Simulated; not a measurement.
# VN/GaN/VN: conductance against the thickness of the layer, part 3 of 6

Aim: the conductance of VN/GaN/VN junctions as the barrier thickens. Both electrodes are VN rock salt(001); the barrier is GaN rock salt(001) (non-polar). In the first transport cell, after relaxation, the nearest pair of electrode and barrier is N–Ga at 2.12 Å, along the normal, at the lower face and N–Ga at 2.12 Å, along the normal, at the upper one. All share a net of side 3.019 Å, which strains the lower electrode by +3.6 % and the barrier by +0.0 %, against typed lattice constants near PBE's. The first steps treat the bulk electrodes alone.

PBE DFT, plane waves, PAW files (the session's first sound run).

So far. Step 3 (Relaxation): The largest force component on a free atom ends at 0.025 eV/Å. The work functions of the outer faces are 3.80 and 3.80 eV.

The structure was built from a prototype and need not be the compound's stable phase.

## (4) Transmission over a wide range of energy

This step: PBE DFT, plane waves, PAW files; ballistic transmission by layer matching between semi-infinite leads.

System of this step: VN/GaN/VN. The cell holds 56 atoms: 28 N, 24 V and 4 Ga. Cell: a = 3.019 Å, b = 3.019 Å, c = 69.249 Å, α = 90.0°, β = 90.0°, γ = 90.0°. Regions: left electrode, 24 atoms (12 N and 12 V); barrier, 8 atoms (4 N and 4 Ga); right electrode, 24 atoms (12 N and 12 V). Vacuum lies along c.

The relaxed core is set between ideal electrode layers (this cell holds 4 atomic planes between the electrodes; where that differs from the relaxed slab, whole periods were copied in or cut out without a new relaxation), which the solver continues as semi-infinite leads. A wide energy window on a coarse mesh (12×12) shows where the Fermi level lies against the barrier's bands; the projected density of states shows how far the metals' states reach in.

input.yaml

```yaml
crystal:
  lattice:
    - [3.019, 0.0, 0.0]
    - [0.0, 3.019, 0.0]
    - [0.0, 0.0, 69.2494230713]
  atoms:
    - { symbol: "N", position: [0.5, 0.5, 0.1010838746] }
    - { symbol: V, position: [0.0, 0.0, 0.1010838746] }
    - { symbol: "N", position: [0.0, 0.0, 0.1303101208] }
    - { symbol: V, position: [0.5, 0.5, 0.1303101208] }
    - { symbol: "N", position: [0.5, 0.5, 0.159536367] }
    - { symbol: V, position: [0.0, 0.0, 0.159536367] }
    - { symbol: "N", position: [0.0, 0.0, 0.1887626132] }
    - { symbol: V, position: [0.5, 0.5, 0.1887626132] }
    - { symbol: "N", position: [0.5, 0.5, 0.2179888593] }
    - { symbol: V, position: [0.0, 0.0, 0.2179888593] }
    - { symbol: "N", position: [0.0, 0.0, 0.2472151055] }
    - { symbol: V, position: [0.5, 0.5, 0.2472151055] }
    - { symbol: "N", position: [0.5, 0.5, 0.2764413517] }
    - { symbol: V, position: [0.0, 0.0, 0.2764413517] }
    - { symbol: "N", position: [0.0, 0.0, 0.3056675978] }
    - { symbol: V, position: [0.5, 0.5, 0.3056675978] }
    - { symbol: "N", position: [0.5, 0.5, 0.334893844] }
    - { symbol: V, position: [0.0, 0.0, 0.334893844] }
    - { symbol: "N", position: [0.0, 0.0, 0.3641200902] }
    - { symbol: V, position: [0.5, 0.5, 0.3641200902] }
    - { symbol: "N", position: [0.5, 0.5, 0.3933463364] }
    - { symbol: V, position: [0.0, 0.0, 0.3933463364] }
    - { symbol: "N", position: [0.0, 0.0, 0.4232994184] }
    - { symbol: V, position: [0.5, 0.5, 0.4210630569] }
    - { symbol: "N", position: [0.5, 0.5, 0.4534565065] }
    - { symbol: Ga, position: [0.0, 0.0, 0.4539280062] }
    - { symbol: "N", position: [0.0, 0.0, 0.4846008438] }
    - { symbol: Ga, position: [0.5, 0.5, 0.4845128003] }
    - { symbol: "N", position: [0.5, 0.5, 0.5153991681] }
    - { symbol: Ga, position: [0.0, 0.0, 0.515487202] }
    - { symbol: "N", position: [0.0, 0.0, 0.5465434602] }
    - { symbol: Ga, position: [0.5, 0.5, 0.5460719865] }
    - { symbol: "N", position: [0.5, 0.5, 0.5767005764] }
    - { symbol: V, position: [0.0, 0.0, 0.578936959] }
    - { symbol: "N", position: [0.0, 0.0, 0.6066536636] }
    - { symbol: V, position: [0.5, 0.5, 0.6066536636] }
    - { symbol: "N", position: [0.5, 0.5, 0.6358799098] }
    - { symbol: V, position: [0.0, 0.0, 0.6358799098] }
    - { symbol: "N", position: [0.0, 0.0, 0.665106156] }
    - { symbol: V, position: [0.5, 0.5, 0.665106156] }
    - { symbol: "N", position: [0.5, 0.5, 0.6943324022] }
    - { symbol: V, position: [0.0, 0.0, 0.6943324022] }
    - { symbol: "N", position: [0.0, 0.0, 0.7235586483] }
    - { symbol: V, position: [0.5, 0.5, 0.7235586483] }
    - { symbol: "N", position: [0.5, 0.5, 0.7527848945] }
    - { symbol: V, position: [0.0, 0.0, 0.7527848945] }
    - { symbol: "N", position: [0.0, 0.0, 0.7820111407] }
    - { symbol: V, position: [0.5, 0.5, 0.7820111407] }
    - { symbol: "N", position: [0.5, 0.5, 0.8112373868] }
    - { symbol: V, position: [0.0, 0.0, 0.8112373868] }
    - { symbol: "N", position: [0.0, 0.0, 0.840463633] }
    - { symbol: V, position: [0.5, 0.5, 0.840463633] }
    - { symbol: "N", position: [0.5, 0.5, 0.8696898792] }
    - { symbol: V, position: [0.0, 0.0, 0.8696898792] }
    - { symbol: "N", position: [0.0, 0.0, 0.8989161254] }
    - { symbol: V, position: [0.5, 0.5, 0.8989161254] }
kpoints:
  mp_grid: { grid: [10, 10, 1] }
scf:
  occupations: { method: fermi_dirac, width: 0.1 }
  max_iter: 150
hamiltonian:
  xc: pbe
output:
  transmission:
    kmesh: [12, 12]
    e_range: [-2.5, 2.5]
    de: 0.1
    leads: [[10, 12], [44, 46]]
  dos: { projected: true, e_range: [-6, 5], de: 0.05 }
  write_potential: true
  write_density: true
  volumetric_format: npy
  elf: true
```

Command:

```console
$ dft run input.yaml --threads 4 --pin off --max-ram 10240MiB --backend cpu --events-out ev --progress --plain --runs-dir out
```

Numbers of over 12 decimals in the logs are rounded to 6 here.

The program printed:

```text
Warning: the atoms were moved onto the symmetric positions of the space group found under crystal.symmetry.tolerance 1.0e-5 (fractional; no operation is sought that the atoms, as they stand in a round, miss by more than twice it, and no atom is moved by as much as it), and the run uses the moved positions. Before a round's move an operation carried an atom to 2.27e-6 Å from where it should land, the largest such dist [...]
[...]
Crystal: 56 atoms, lattice volume = 631.164 Å³
Basis set: ecut = 420 eV, 12143 PW (Γ)
Bands: 308, of which v1, the nominal top of the filled ones, is band 252 counted from 1 (251 counted from 0)
Symmetry: 16 space group operations
[...]
k-points: 21 of 100
[...]
SCF iter   1: F=—  HF=-95824.941344 eV  |F-HF|=—  |Δ(HF+E_count)|=         —  Δρ=1.80e-2  dr2=1.61e1  ethr=1.77e-3  ⟨swp⟩=5.6  Hψ=25056  notcnv=0
[...]
SCF iter  10: F=-95824.778761 eV  HF=-95824.778762 eV  |F-HF|=3.86e-8  |Δ(HF+E_count)|=   1.47e-8  Δρ=1.87e-6  dr2=3.89e-8  ethr=1.98e-11  ⟨swp⟩=5.0  Hψ=20046  notcnv=0
SCF 1 converged in 10 iterations: F = -95824.778761 eV  dr2 = 3.89e-8
[...]
transmission: 152 of 1484 steps passed
transmission: 299 of 1484 steps passed
[...]
transmission: 1484 of 1484 steps passed
WARN: The output density's exchange-correlation potential varies sharply where the density is thin. Do not read a vacuum level from v_tot or v_xc, or from such a field of the output density. On a cell that repeats whose density bears no net charge and no dipole along the vacuum's axis use v_es (v_loc + v_h of the components); under efield.dipole_correction with no amplitude use v_es + v_field, which holds any externa [...]
SCF converged after 10 iterations
Free energy (F): -95824.778761 eV
[...]
Internal energy: -95823.261044 eV  (E = F + TS)
E sigma→0 (E₀):  -95824.019903 eV
Entropy (-TS):   -1.517718 eV (-27.102 meV/atom)
Fermi energy:    13.289897 eV
[...]
--- Band table (eV; the first three rows and the last of 21) ---
  k-point 0: bands = [... 248 lower, 11.9935, 11.9935, 12.0010, 12.0010, 12.0391, 12.0391, 12.1367, 12.1367, ... 52 higher]
  k-point 1: bands = [... 248 lower, 12.1393, 12.1394, 12.1588, 12.1750, 12.2618, 12.2648, 12.3448, 12.3672, ... 52 higher]
  k-point 2: bands = [... 248 lower, 12.5262, 12.5262, 12.5707, 12.5725, 12.6137, 12.6218, 12.6638, 12.6653, ... 52 higher]
  k-point 20: bands = [... 248 lower, 13.4245, 13.4245, 13.4530, 13.4530, 13.4541, 13.4541, 13.7246, 13.7246, ... 52 higher]
--- Transmission ---
  basis      : 81 plane waves across, 53 finite elements along
  points     : 28, standing for a mesh of 12 x 12
  energies   : 51 from -2.500000 to 2.500000 eV about the Fermi level, 0.100000 eV apart; the leads are filled to 0.000000 eV, and channels, transmission and decay are at 0.000000 eV
  crystal 0  : N1V1, at the sites [10, 12], period 2.0239 Å, over 22.26 Å; its Hamiltonian steps by up to 4.8 meV
    offset         : up to 0.0000 Å between an atom of the period and one for which it stands
    channels       : 1.847222e0 a spin
    conductance    : none, the energies end too early or step too widely for 300 K: set another output.transmission.e_range or a lower de, or, where they end at an eighth of basis.ecutwfc, a higher one
    slowest decay  : 0.0441 /Å at (0.3333, 0.0833)
[...]
channels       : 1.847222e0 a spin
[...]
slowest decay  : 0.0431 /Å at (0.3333, 0.0833)
  junction   : crystal 0 to crystal 1, 17.43 to 50.42 Å
    transmission   : 3.403560e-2 a spin
[...]
```

It took 4.2 min on 4 threads of Arm Neoverse V2, shared host; peak memory 6.9 GiB.

The column dr2 measures how far the density is from self-consistency, as an energy; F and HF (Harris–Foulkes) agree once it is small.

Numbers from this step:

* free energy: -95824.7788 eV
* Fermi energy: 13.29 eV
* level to which the leads are filled: 0 eV from the Fermi level
* transmission at the Fermi level (a spin, zone mean): 0.03404
* channels of the lower lead: 1.847
* channels of the upper lead: 1.847
* potential step in the lower lead: 4.8 meV
* potential step in the upper lead: 4.8 meV

One spin. The transmission, zone mean by energy, zero at the Fermi level:

```
energy (eV)  transmission, zone mean
      -2.50                   0.0283
      -2.30                   0.0791
      -2.00                   0.0402
      -1.80                   0.0197
      -1.70                   0.0796
      -1.50                  0.00234
      -1.30                  0.00168
      -1.10                  0.00122
      -0.80                  0.00415
      -0.60                  0.00525
      -0.40                  0.00672
      -0.10                   0.0146
       0.00                   0.0340
       0.10                   0.0138
       0.40                   0.0869
       0.60                   0.0738
       0.80                    0.168
       1.10                   0.0702
       1.20                   0.0801
       1.30                   0.0550
       1.50                    0.120
       1.60                    0.170
       1.80                    0.164
       2.00                    0.128
       2.30                    0.129
       2.50                    0.235
```

One spin. Open channels, zone mean against energy, zero at the Fermi level:

```
energy (eV)  lower lead  upper lead
      -2.50       0.347       0.347
      -2.40       0.319       0.319
      -2.20       0.431       0.431
      -2.10       0.528       0.528
      -2.00       0.576       0.576
      -1.80       0.632       0.632
      -1.70       0.688       0.688
      -1.60       0.882       0.882
      -1.40        1.03        1.03
      -1.30        1.06        1.06
      -1.10        1.17        1.17
      -1.00        1.25        1.25
      -0.90        1.36        1.36
      -0.70        1.31        1.31
      -0.60        1.36        1.36
      -0.50        1.62        1.62
      -0.30        1.68        1.68
      -0.20        1.68        1.68
      -0.10        1.74        1.74
       0.00        1.85        1.85
       0.10        1.96        1.96
       0.20        2.07        2.07
       0.30        2.24        2.24
       0.50        2.64        2.64
       0.60        2.47        2.47
       0.70        1.97        1.97
       0.90        1.24        1.24
       1.00        1.27        1.27
       1.10        1.74        1.74
       1.30        1.91        2.02
       1.40       0.910       0.910
       1.60        1.08        1.08
       1.70        1.17        1.17
       1.80        1.03        1.03
       2.00        1.17        1.17
       2.10        1.03        1.03
       2.20        1.23        1.23
       2.40        1.13        1.13
       2.50        1.38        1.38
```

Transmission over k1 and k2. At 0.0000 eV from the Fermi level; zeros and values more than six decades under the largest are shown at that floor.

log10 of the mean of each cell; the least values stand at a floor. Values, 12 rows by 12 columns:
```
-1.7 -1.9 -2.3 -2.9 -3.2 -3.2 -4.6 -3.2 -3.2 -2.9 -2.3 -1.9
-1.8 -2.3 -3.8 -2.8 -4.0 -6.4 -1.5 -6.4 -4.0 -2.8 -3.8 -2.3
-2.4 -2.9 -2.8 -2.8 -2.1 -0.4 -2.8 -0.4 -2.1 -2.8 -2.8 -2.9
-4.1 -3.2 -4.0 -2.1 -1.5 -2.7 -2.3 -2.7 -1.5 -2.1 -4.0 -3.2
-4.1 -3.2 -6.4 -0.4 -2.7 -1.6 -1.1 -1.6 -2.7 -0.4 -6.4 -3.2
-5.5 -4.6 -1.5 -2.8 -2.3 -1.1 -0.4 -1.1 -2.3 -2.8 -1.5 -4.6
-4.1 -3.2 -6.4 -0.4 -2.7 -1.6 -1.1 -1.6 -2.7 -0.4 -6.4 -3.2
-4.1 -3.2 -4.0 -2.1 -1.5 -2.7 -2.3 -2.7 -1.5 -2.1 -4.0 -3.2
-2.4 -2.9 -2.8 -2.8 -2.1 -0.4 -2.8 -0.4 -2.1 -2.8 -2.8 -2.9
-1.8 -2.3 -3.8 -2.8 -4.0 -6.4 -1.5 -6.4 -4.0 -2.8 -3.8 -2.3
-1.7 -1.9 -2.3 -2.9 -3.2 -3.2 -4.6 -3.2 -3.2 -2.9 -2.3 -1.9
-4.1 -1.7 -1.8 -2.4 -4.1 -4.1 -5.5 -4.1 -4.1 -2.4 -1.8 -1.7
```
Columns: k1 (b1) from -0.5 to 0.417; rows upwards: k2 (b2) from -0.5 to 0.417.

Open channels of the lower lead over k1 and k2. At 0.0000 eV from the Fermi level.

Values, 12 rows by 12 columns:
```
2.00 2.00 2.00 2.00 2.00 2.00 1.00 2.00 2.00 2.00 2.00 2.00
2.00 2.00 2.00 2.00 2.00 0.00 4.00 0.00 2.00 2.00 2.00 2.00
2.00 2.00 2.00 2.00 1.00 1.00 2.00 1.00 1.00 2.00 2.00 2.00
2.00 2.00 2.00 1.00 1.00 2.00 2.00 2.00 1.00 1.00 2.00 2.00
2.00 2.00 0.00 1.00 2.00 3.00 3.00 3.00 2.00 1.00 0.00 2.00
2.00 1.00 4.00 2.00 2.00 3.00 4.00 3.00 2.00 2.00 4.00 1.00
2.00 2.00 0.00 1.00 2.00 3.00 3.00 3.00 2.00 1.00 0.00 2.00
2.00 2.00 2.00 1.00 1.00 2.00 2.00 2.00 1.00 1.00 2.00 2.00
2.00 2.00 2.00 2.00 1.00 1.00 2.00 1.00 1.00 2.00 2.00 2.00
2.00 2.00 2.00 2.00 2.00 0.00 4.00 0.00 2.00 2.00 2.00 2.00
2.00 2.00 2.00 2.00 2.00 2.00 1.00 2.00 2.00 2.00 2.00 2.00
2.00 2.00 2.00 2.00 2.00 2.00 2.00 2.00 2.00 2.00 2.00 2.00
```
Columns: k1 (b1) from -0.5 to 0.417; rows upwards: k2 (b2) from -0.5 to 0.417.

Projected DOS an atom over height of the atomic layer and energy from the Fermi level. Layers: VN VN VN VN VN VN VN VN VN VN VN VN GaN GaN GaN GaN VN VN VN VN VN VN VN VN VN VN VN VN; projections on atoms miss part of the total, and the computed bands can run out at the top of the range; a column is the mean of 2 neighbouring layers, the last of those left over.

Ten even steps from '_' (0.03 states/eV) to '@' (1.96 states/eV), each cell a mean:
```
@@@@@@@@@@##____##@@@@@@@@@@
%%##%%##%%@@____@@%%##%%##%%
##########**____**##########
++==========____==========++
==----------____----------==
::::::::::::____::::::::::::
::::::::::::____::::::::::::
............____............
............................
____________----____________
____________::::____________
____________::::____________
____________----____________
____________::::____________
::..______..::::..______..::
--..........::::..........--
==::::::::::....::::::::::==
==::--::----....----::--::==
++--======++....++======--++
++********++....++********++
==##****##++....++##****##==
::==++======....======++==::
```
Columns: height of the atomic layer (Å) from 8.01 to 61.2; rows upwards: energy from the Fermi level (eV) from -6 to 1.2.

Electrostatic potential energy in the ca plane at fractional y = 0.000, with atoms of V and N and Ga within 0.2 Å of it. With pseudopotentials it is smooth inside the atoms' cores, unlike the true potential.

Ten even steps from '0' (-41 eV) to '9' (14 eV), each cell a mean:
```
44772038744447830178655568820388655569710498
46897689864468986799865679986899765689977899
89999999998899999999988899999999988899999999
99999999999999999999999999999999999999999999
99999999999999999999999999999999999999999999
68999999976679999999976789999999876799999999
35885258743347962489755579952698655579843699
54761017645546820068656568700178555568600388
```
Columns run along c (16.0 Å, from fractional 0.34 to 0.57 of the cell; values clipped at the 3rd and 97th percentile), rows up along a (3.0 Å). Atoms in or near the plane, at fractional coordinates: N at (0.36, 0.00), V at (0.39, 0.00), N at (0.42, 0.00), Ga at (0.45, 0.00), N at (0.48, 0.00), Ga at (0.52, 0.00), N at (0.55, 0.00).

ELF in the ca plane at fractional y = 0.000, with atoms of V and N and Ga within 0.2 Å of it. It is the smooth field of the valence electrons, not physical close to the nuclei.

Ten even steps from '0' (0.03) to '9' (0.81), each cell a mean:
```
95288487269962795794100014985893100025975982
62279996136631599973111113799962111113899961
11135652111111346531111111256420111111355420
11111211111111112110011100011100011100011100
11113321111111223310011100123210011100123200
21157874113311478852111112588741111112588741
84289897258852698994110124898983100125998971
96386178278872781595101014961794100026942892
```
Columns run along c (16.0 Å, from fractional 0.34 to 0.57 of the cell), rows up along a (3.0 Å). Atoms in or near the plane, at fractional coordinates: N at (0.36, 0.00), V at (0.39, 0.00), N at (0.42, 0.00), Ga at (0.45, 0.00), N at (0.48, 0.00), Ga at (0.52, 0.00), N at (0.55, 0.00).

Valence density in the ca plane at fractional y = 0.000, with atoms of V and N and Ga within 0.2 Å of it. It is the smooth field of the valence electrons, not physical close to the nuclei.

Ten steps, logarithmic in the rise over the least value, from '0' (0 e/Å³) to '9' (15 e/Å³), each cell a mean:
```
00000000000000001489853566534798634665447996
00000000000000001256532344322465323444224664
00000000000000000122211222211222112222112221
00000000000000000111111111111111111111111111
00000000000000000111111122111121111221111111
00000000000000000134322233322343222333223432
00000000000000001378743456433687434565336875
00000000000000001589963566644899635666448997
```
Columns run along c (16.0 Å, from fractional 0.00 to 0.23 of the cell), rows up along a (3.0 Å). Atoms in or near the plane, at fractional coordinates: V at (0.10, 0.00), N at (0.13, 0.00), V at (0.16, 0.00), N at (0.19, 0.00), V at (0.22, 0.00).

At the Fermi level the transmission is 0.034, as a zone mean for one spin on this coarse mesh. At the Fermi level the layers of this cell's barrier hold from 0.022 to 0.061 states an eV and atom. In the worse lead the potential repeats within 4.8 meV, which the program lets pass.

[end of part 3 of 6]

[Logs are printed without paths, hosts, clocks, repeated set-up lines and the standing remarks that a program may print on its own settings, such as how far it seeks lower states.]

[Hosts, paths, dates, database ids (printed as entryN), source tags and the programs' standing remarks are cut or masked in the printed files.]
